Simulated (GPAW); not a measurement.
# Screening of a field by honeycomb PAs monolayer, part 2 of 2

Wanted: the out-of-plane polarisability of honeycomb PAs monolayer.

GPAW 26.7.0; GPAW, PAW setups; layer in a repeated cell with vacuum, relaxation of atoms and in-plane cell (the session's first sound run).

So far. Step 9 (Field on): The dipole is now 0.0161 e Å, against -0.028 in the run without a field.

**10. Field on**

Level of this step: GPAW, PAW setups; slab in vacuum (GPAW).

run.py reads:

```python
import json
import numpy as np
from ase import Atoms
from gpaw import GPAW, PW
from gpaw.external import ConstantElectricField

slab = Atoms(
    ['As', 'P'],
    positions=[
        [1.72905, 0.99826, 8.00000],
        [0.00000, 1.99653, 9.32325]],
    cell=[[3.4581, 0.0, 0.0], [-1.72905, 2.9948, 0.0], [0.0, 0.0, 17.3232]],
    pbc=[True, True, False])

slab.calc = GPAW(mode=PW(400), xc='PBE', kpts={'size': (9, 9, 1), 'gamma': True},
                 occupations={'name': 'fermi-dirac', 'width': 0.05}, nbands='160%',
                 convergence={'density': 1e-05}, maxiter=200,
                 poissonsolver={'dipolelayer': 'xy'},
                 external=ConstantElectricField(0.3, [0, 0, 1]),
                 symmetry={'tolerance': 1e-3}, txt='slab.txt')
result = {}
energy = slab.get_potential_energy()
fermi = slab.calc.get_fermi_level()
v = slab.calc.get_electrostatic_potential().mean((0, 1)) - fermi
n = slab.calc.get_pseudo_density().mean((0, 1))
L = slab.cell[2, 2]
z = np.arange(len(v)) * L / len(v)
low, high = slab.positions[:, 2].min(), slab.positions[:, 2].max()
below, above = np.interp([low - 5.8, high + 5.8], z, v)
slopes = [np.interp(x, z, np.gradient(v, z)) for x in (low - 5.8, high + 5.8)]
eps = np.array([[slab.calc.get_eigenvalues(k, s) for k in range(len(slab.calc.get_ibz_k_points()))]
                for s in range(slab.calc.get_number_of_spins())]) - fermi
top, bottom = eps[eps < 0].max(), eps[eps > 0].min()
dipole = slab.get_dipole_moment()[2]
print(f'energy {energy:.4f} eV, Fermi level {fermi:.4f} eV, dipole {dipole:.5f} e A')
print(f'potential 5.8 A off the faces, from the Fermi level: lower {below:.4f} eV, upper {above:.4f} eV')
print(f'slope of the potential there: lower {slopes[0]:.5f}, upper {slopes[1]:.5f} eV/A')
print(f'nearest levels on the mesh: {top:.4f} and {bottom:.4f} eV')
print('magnetic moment', round(slab.get_magnetic_moment(), 3))
result.update(energy=energy, fermi=fermi, dipole=dipole, below=below, above=above, slopes=slopes, edges=[top, bottom],
              z=z.tolist(), v=v.tolist(), n=n.tolist(), positions=slab.positions.tolist(),
              forces=slab.get_forces(apply_constraint=False).tolist(), moments=slab.get_magnetic_moments().tolist())
json.dump(result, open('result.json', 'w'))
```

Run with:

```bash
$ OMP_NUM_THREADS=1 OPENBLAS_NUM_THREADS=1 python run.py
```

The program printed:

```text
energy -9.8956 eV, Fermi level -2.3450 eV, dipole 0.03838 e A
potential 5.8 A off the faces, from the Fermi level: lower 5.2688 eV, upper 4.5982 eV
slope of the potential there: lower -0.00005, upper -0.00001 eV/A
nearest levels on the mesh: -0.8917 and 0.9406 eV
magnetic moment 0.0
```

It took 13 s on 1 thread of Arm Neoverse V2, shared host; peak memory 0.19 GiB.

Electrostatic potential energy of an electron (without an applied field's), less the Fermi level, planar mean against z:

z (Å), electrostatic potential energy of an electron (without an applied field's), less the Fermi level, planar mean (eV) and a bar from the least value:
```
      0.0        4.9 ##############################
      0.5        5.3 ##############################
      1.0        5.3 ##############################
      1.5        5.3 ##############################
      2.0        5.3 ##############################
      2.5        5.3 ##############################
      3.0        5.3 ##############################
      3.5        5.3 ##############################
      4.0        5.3 ##############################
      4.5        5.3 ##############################
      5.0        5.3 ##############################
      5.5        5.2 ##############################
      6.0        5.0 ##############################
      6.5        4.5 #############################
      7.0        2.2 ##########################
      7.5       -5.5 ###############
      8.0      -15.7 
      8.5       -9.0 ##########
      9.0      -10.7 #######
      9.5      -12.1 #####
     10.0       -1.2 #####################
     10.5        3.2 ###########################
     11.0        4.3 #############################
     11.5        4.5 #############################
     12.0        4.6 #############################
     12.5        4.6 #############################
     13.0        4.6 #############################
     13.5        4.6 #############################
     14.0        4.6 #############################
     14.5        4.6 #############################
     15.0        4.6 #############################
     15.5        4.6 #############################
     16.0        4.6 #############################
     16.5        4.6 #############################
     17.0        4.7 #############################
```

The dipole is now 0.0384 e Å, against -0.028 in the run without a field.

**11. The series**

The members are put on one axis.

This step: induced dipole against applied field (GPAW 26.7.0).

Table of dipole along the normal by field:

| field (V/Å) | dipole along the normal (e·Å) |
| --- | --- |
| -0.200 | -0.0726 |
| -0.100 | -0.0505 |
| -0.050 | -0.0394 |
| 0.000 | -0.0283 |
| 0.050 | -0.0172 |
| 0.100 | -0.00614 |
| 0.200 | 0.0161 |
| 0.300 | 0.0384 |

**12. Outcome**

| Property | Result |
| --- | --- |
| work function, upper and lower face (Fermi level placed in the gap by the smearing) | 5.147 and 4.652 eV |
| ionisation energy from the upper face (highest filled level on the mesh) | 6.05 eV |
| electron affinity from the upper face (lowest empty Kohn-Sham level on the mesh) | 4.21 eV |
| dipole along the normal | -0.0283 e Å |
| induced dipole per field | 0.222 e Å per V/Å |
| out-of-plane polarisability per area, α/(ε0 A) | 3.88 Å |

The field induces 0.222 e Å per V/Å, a polarisable thickness α/(ε0 A) of 3.88 Å beside 1.32 Å between the outermost nuclei. A perfect conductor would give the distance between its two image planes; a dielectric of thickness t gives t(1 - 1/ε). The two faces differ by 0.49 eV, the step that the slab's dipole makes (e p/(ε0 A) gives 0.49 eV), so the dipole layer is needed. The levels nearest the Fermi level on the mesh lie 1.84 eV apart, so the slab is gapped there: the smearing puts the Fermi level inside the gap, and from either face the ionisation energy is the work function plus 0.90 eV. Both are Kohn-Sham levels on the mesh, and semilocal gaps are too small, so the affinity tends to come out too large and the ionisation energy too small. The induced dipole is linear in the field over this range. The relaxation of atoms and cell ran in a fully periodic cell without the dipole layer, so the atoms of this polar layer felt a small spurious field. The layer's cell and atoms come from the relaxation; spin-orbit coupling and temperature are left out.

[Logs are printed without paths, hosts, clocks, repeated set-up lines and the standing remarks that a program may print on its own settings, such as how far it seeks lower states.]

[Hosts, paths, dates, database ids (printed as entryN), source tags and the programs' standing remarks are cut or masked in the printed files.]
